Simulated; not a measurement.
Records of electronic-structure calculations.

```xyz
5
Lattice="3.182 0.000 0.000 -1.591 2.756 0.000 0.000 0.000 23.045" Properties=species:S:1:pos:R:3 subject="Nb2NOS MXene monolayer in a perpendicular field" method="plane-wave DFT, PBE-D3(BJ), built-in PAW (and 1 further level or step)" program="unnamed code" settings_of_one_run="cutoff 420 eV, 18×18×1 k-mesh, smearing width 0.02585 eV, 1 layers, stack Nb2NOS MXene monolayer" cost="4 runs, 2.5 min in all on 2 threads of Intel Xeon 6975P-C (Granite Rapids), shared host (the runs of this entry)" notes="The program’s warnings: xc potential rough in thin density. There is no gap over 0.03 eV, with or without the field. The first relaxation ran with spin and lost its moment, and the later runs have none; other magnetic states were not tried. Spin-orbit coupling is left out. The MXene’s terminations sit over the metal atoms of its far layer; the site over carbon or nitrogen, which some compounds prefer, was not run." gap_without_field="none" work_function_upper_face="5.48 eV" step_between_the_vacuum_levels="0.0570 eV" equivalent_conductor_thickness_atoms_held="6.53 Å"
S     0.000    1.837    9.000
Nb    1.591    0.919   10.639
N     0.000    0.000   11.877
Nb    0.000    1.837   13.002
O     1.591    0.919   14.045
```

[Logs are printed without paths, hosts, clocks, repeated set-up lines and the standing remarks that a program may print on its own settings, such as how far it seeks lower states.]

[Hosts, paths, dates, database ids (printed as entryN), source tags and the programs' standing remarks are cut or masked in the printed files.]

[Maps of the electrostatic potential energy from the program leave out the sawtooth potential of an applied field or a dipole correction, so their vacuum need not be flat; planar profiles and work functions include it.]
